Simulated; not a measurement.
# Gap series from Pd(100) / 4.75 Å vacuum / Pd(100), part 2 of 2

The current across several gaps between the same faces, first Pd(100) / 4.75 Å vacuum / Pd(100).

unnamed code; plane-wave DFT, PBE, PAW files; density and current solved under bias between two reservoirs (Landauer), atoms on ideal sites; PAW set soft_1.

So far, I/V at the lowest positive bias, per cell (G₀): step 2 (the sweep at 4.75 Å) 0.0957.

## Step 3: The sweep at 6.5 Å, gap 6.5 A, plane to plane (continued)

Cell area 7.565 Å². The current through one cell, I by bias:

```tsv
bias (V)	current through one cell, I (nA)
0.000	0
0.600	148
```

I/V at 0.6 V is 0.003184 G0 per cell, against 0.09568 at 4.75 Å.

## Step 4: Gap of 3.25 Å, plane to plane

The electrodes are moved to 3.25 Å; the physical settings stay.

The cell differs from the one that the last finished run ended in (c 67.178 → 63.928 Å).

input.yaml reads:

```yaml
crystal:
  lattice:
    - [2.7505039575, 0.0, 0.0]
    - [0.0, 2.7505039575, 0.0]
    - [0.0, 0.0, 63.9276]
  atoms:
    - { symbol: Pd, position: [0.0, 0.0, 0.1094988706] }
    - { symbol: Pd, position: [0.5, 0.5, 0.1399223497] }
    - { symbol: Pd, position: [0.0, 0.0, 0.1703458287] }
    - { symbol: Pd, position: [0.5, 0.5, 0.2007693078] }
    - { symbol: Pd, position: [0.0, 0.0, 0.2311927868] }
    - { symbol: Pd, position: [0.5, 0.5, 0.2616162659] }
    - { symbol: Pd, position: [0.0, 0.0, 0.292039745] }
    - { symbol: Pd, position: [0.5, 0.5, 0.322463224] }
    - { symbol: Pd, position: [0.0, 0.0, 0.3528867031] }
    - { symbol: Pd, position: [0.5, 0.5, 0.3833101821] }
    - { symbol: Pd, position: [0.0, 0.0, 0.4137336612] }
    - { symbol: Pd, position: [0.5, 0.5, 0.4441571403] }
    - { symbol: Pd, position: [0.0, 0.0, 0.4745806193] }
    - { symbol: Pd, position: [0.0, 0.0, 0.5254193807] }
    - { symbol: Pd, position: [0.5, 0.5, 0.5558428597] }
    - { symbol: Pd, position: [0.0, 0.0, 0.5862663388] }
    - { symbol: Pd, position: [0.5, 0.5, 0.6166898179] }
    - { symbol: Pd, position: [0.0, 0.0, 0.6471132969] }
    - { symbol: Pd, position: [0.5, 0.5, 0.677536776] }
    - { symbol: Pd, position: [0.0, 0.0, 0.707960255] }
    - { symbol: Pd, position: [0.5, 0.5, 0.7383837341] }
    - { symbol: Pd, position: [0.0, 0.0, 0.7688072132] }
    - { symbol: Pd, position: [0.5, 0.5, 0.7992306922] }
    - { symbol: Pd, position: [0.0, 0.0, 0.8296541713] }
    - { symbol: Pd, position: [0.5, 0.5, 0.8600776503] }
    - { symbol: Pd, position: [0.0, 0.0, 0.8905011294] }
kpoints:
  mp_grid: { grid: [7, 7, 1] }
hamiltonian:
  xc: pbe
  pseudopotentials: { kind: paw, paw: { folder: soft_1 } }
scf:
  occupations: { method: fermi_dirac, width: 0.1 }
  max_iter: 80
output:
  current_voltage:
    leads: [[5, 7], [18, 20]]
    bias: [0.6]
    kmesh: [16, 16]
    de: 0.036
    electrode_ends: [12, 13]
  write_potential: true
  write_density: true
  volumetric_format: npy
```

Command:

```console
$ dft run input.yaml --threads 4 --pin off --max-ram 15360MiB --backend cpu --events-out ev --progress --plain --runs-dir out
```

Numbers of over 12 decimals in the logs are rounded to 6 here.

Output:

```text
[...]
Crystal: 26 atoms, lattice volume = 483.630 Å³
Basis set: ecut = 420 eV, 9657 PW (Γ)
Bands: 281, of which v1, the nominal top of the filled ones, is band 234 counted from 1 (233 counted from 0)
Symmetry: 16 space group operations
[...]
k-points: 10 of 49
[...]
k-point 2: bands = [... 230 lower, 14.1346, 14.2307, 14.2707, 14.2779, 14.3154, 14.3304, 14.4029, 14.4080, ... 43 higher]
  k-point 9: bands = [... 230 lower, 14.8522, 14.8580, 14.8925, 14.8927, 16.9643, 16.9993, 17.4866, 17.5770, ... 43 higher]
--- Current–voltage curve ---
[...]
electrodes : end at 30.34 and 33.59 Å
  density    : 314 bands, filled at a thermal energy of 1.000e-1 eV; current at 300 K
[...]
At 0 V the conductance is 4.6789e-5 S, 6.1847e14 S/m².
[key lines of the parts left out:]
SCF converged after 14 iterations
Free energy (F): -181293.937918 eV
Fermi energy:    14.543929 eV
```

Elapsed: 6.7 min, on 4 threads of Intel Xeon Platinum 8488C (Sapphire Rapids), shared host; peak memory 4.3 GiB.

This step gave:

| Quantity | Value |
| --- | --- |
| free energy | -181293.9379 eV |
| energy at zero smearing | -181293.1069 eV |
| Fermi energy | 14.54 eV |
| conductance at 0 V | 6.18e14 S/m² |
| conductance at 0 V per cell | 0.6039 G₀ |
| current at 0.6 V | 2.23e-5 A |
| voltage drop at 0.6 V | 0.5106 V |
| I/V at the lowest positive bias, per cell | 0.4807 G₀ |

Cell area 7.565 Å². Current through one cell, I against bias:

```tsv
bias (V)	current through one cell, I (μA)
0.000	0
0.600	22.3
```

I/V at 0.6 V is 0.4807 G0 per cell, against 0.003184 at 6.5 Å. The conductance at 0 V is 1.3 times that: the 0 V transmission averaged over ±0.3 eV is 0.65; the step from there to 0.48 is the change of the transmission under bias.

By hand for the two widest gaps: β = ln(0.0957/0.00318) / (6.5 − 4.75) Å = 1.94 Å⁻¹, and ħ²β²/8m = 0.9525 eV Å² × β² = 3.60 eV.

## Step 5: All levels side by side

Times are for 4 threads of Intel Xeon Platinum 8488C (Sapphire Rapids), shared host. The series side by side:

```tsv
no.	gap (A, plane to plane)	I/V at the lowest positive bias, per cell (G₀)	current at 0.6 V (A)	time	memory (GiB)
1	3.25	0.4807	2.23e-5	6.7 min	4.3
2	4.75	0.09568	4.45e-6	7.4 min	4.9
3	6.5	0.003184	1.48e-7	7.8 min	4.4
```

The runs together. Table of transmission per spin at 0 V, zone mean by energy, zero at the Fermi level:

```tsv
energy (eV)	3.25	4.75	6.5
-0.288	0.913	0.141	0.00318
-0.252	0.874	0.130	0.00280
-0.216	0.889	0.117	0.00265
-0.180	0.827	0.130	0.00488
-0.144	0.809	0.108	0.00270
-0.108	0.716	0.110	0.00298
-0.072	0.709	0.103	0.00310
-0.036	0.611	0.107	0.00342
0.000	0.600	0.0916	0.00304
0.036	0.579	0.0912	0.00304
0.072	0.551	0.0900	0.00304
0.108	0.503	0.0880	0.00298
0.144	0.493	0.0844	0.00291
0.180	0.524	0.0889	0.00308
0.216	0.505	0.0874	0.00306
0.252	0.504	0.0880	0.00313
0.288	0.495	0.0880	0.00316
```

## Step 6: What came out

| Quantity | Value |
| --- | --- |
| I/V at 0.6 V, gap 3.25 Å | 0.4807 G0 per cell |
| I/V at 0.6 V, gap 4.75 Å | 0.09568 G0 per cell |
| I/V at 0.6 V, gap 6.5 Å | 0.003184 G0 per cell |
| decay constant β over all gaps | 1.55 Å⁻¹ |
| decay constant β between the two widest gaps | 1.94 Å⁻¹ |
| apparent barrier ħ²β²/8m from the widest gaps | 3.60 eV |

In words: Between the two widest gaps the current (at 0.6 V) falls by a factor of 7.0 per ångström (β = 1.9 Å⁻¹), an apparent barrier of 3.6 eV. The gaps are counted from plane to plane of nuclei. Over all gaps β is 1.6 Å⁻¹, lower, since the current saturates towards contact (0.48 G0 per cell at 3.25 Å). An apparent barrier under the work function is expected while the two surface potentials overlap. The conductance at 0 V is 1.3 times I/V at 3.25 Å. At 3.25 Å the 0 V transmission averaged over ±0.3 eV is 0.65; the step from there to 0.48 is the change of the transmission under bias. The decay is taken from the current. At 0.6 V the share of the bias that falls between the cuts in the two leads rises from 85 % at 3.25 Å to 99.9 % at 6.5 Å. On every other k-point the current at 4.75 Å differs by up to 4.1 % (at 0.6 V), a sign, though no proof, that the mesh serves.

[Logs are printed without paths, hosts, clocks, repeated set-up lines and the standing remarks that a program may print on its own settings, such as how far it seeks lower states.]

[Hosts, paths, dates, database ids (printed as entryN), source tags and the programs' standing remarks are cut or masked in the printed files.]
